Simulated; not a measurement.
# Calculated records

```cif
data_srca2
_symmetry_space_group_name_H-M 'P 1'
_symmetry_Int_Tables_number 1
_cell_length_a 20.1760
_cell_length_b 24.8053
_cell_length_c 7.9026
_cell_angle_alpha 90.000
_cell_angle_beta 90.000
_cell_angle_gamma 90.000
_cell_volume 3955.03
loop_
_atom_site_label
_atom_site_type_symbol
_atom_site_fract_x
_atom_site_fract_y
_atom_site_fract_z
_atom_site_occupancy
Ca1 Ca 0.36793 0.26766 0.24877 1
Sr2 Sr 0.35908 0.25850 0.74827 1
Ca3 Ca 0.35853 0.42164 0.26507 1
Sr4 Sr 0.35560 0.42019 0.76261 1
Ca5 Ca 0.21708 0.49390 0.01877 1
Ca6 Ca 0.35005 0.57915 0.26707 1
Sr7 Sr 0.20141 0.49262 0.51208 1
Sr8 Sr 0.34492 0.58746 0.76767 1
Ca9 Ca 0.36937 0.73669 0.21735 1
Sr10 Sr 0.35800 0.75246 0.72009 1
Sr11 Sr 0.51427 0.18528 0.99898 1
Sr12 Sr 0.66082 0.27852 0.24730 1
Sr13 Sr 0.51431 0.18609 0.49591 1
Ca14 Ca 0.64464 0.27531 0.74704 1
Ca15 Ca 0.50102 0.34234 0.00691 1
Ca16 Ca 0.62689 0.42905 0.26772 1
Ca17 Ca 0.50016 0.34387 0.50391 1
Ca18 Ca 0.62913 0.42382 0.76305 1
Sr19 Sr 0.49368 0.50536 0.01777 1
Ca20 Ca 0.64337 0.57839 0.26281 1
Ca21 Ca 0.49431 0.50242 0.51554 1
Ca22 Ca 0.64075 0.57457 0.76223 1
Ca23 Ca 0.50259 0.65977 0.98894 1
Ca24 Ca 0.64330 0.73137 0.22004 1
Sr25 Sr 0.49994 0.65873 0.48973 1
Ca26 Ca 0.64536 0.72886 0.72305 1
Ca27 Ca 0.51291 0.80873 0.96840 1
Ca28 Ca 0.51309 0.81132 0.46517 1
Ca29 Ca 0.76833 0.48631 0.01428 1
Ca30 Ca 0.76979 0.48736 0.51363 1
_calc_subject 'Structural relaxation of bare Ca-Sr alloy nanowire along [110] (30 atoms)'
_calc_method 'Kohn-Sham DFT, PBE, PAW (set soft_2), plane waves'
_calc_program 'unnamed code'
_calc_settings_of_one_run 'cutoff 420 eV, 1×1×3 k-mesh, Methfessel-Paxton occupations, smearing width 0.15 eV, threads 4, repeats 1×1×1'
_calc_cost '3 runs, 5.3 min in all on 4 threads of Intel Xeon Platinum 8488C (Sapphire Rapids), shared host (the runs of this entry)'
_calc_notes 'The program’s warnings: xc potential rough in thin density. 13 levels are partly filled, by over 2 % (on the run’s k-points), as in a metal. The host structure and its lattice constant were typed by rule, without a check against the phase diagram.'
_calc_energy_change_in_the_relaxation '-11.92 meV/atom'
_calc_r_m_s_displacement '0.305 Å'
_calc_largest_displacement '0.625 Å'
_calc_free_energy_per_atom '-2392.2271 eV/atom'
_calc_r_m_s_force_component '0.01016 eV/Å'
_calc_wall_time_of_the_3_dft_runs '5.3 min'
```

[Logs are printed without paths, hosts, clocks, repeated set-up lines and the standing remarks that a program may print on its own settings, such as how far it seeks lower states.]

[Hosts, paths, dates, database ids (printed as entryN), source tags and the programs' standing remarks are cut or masked in the printed files.]
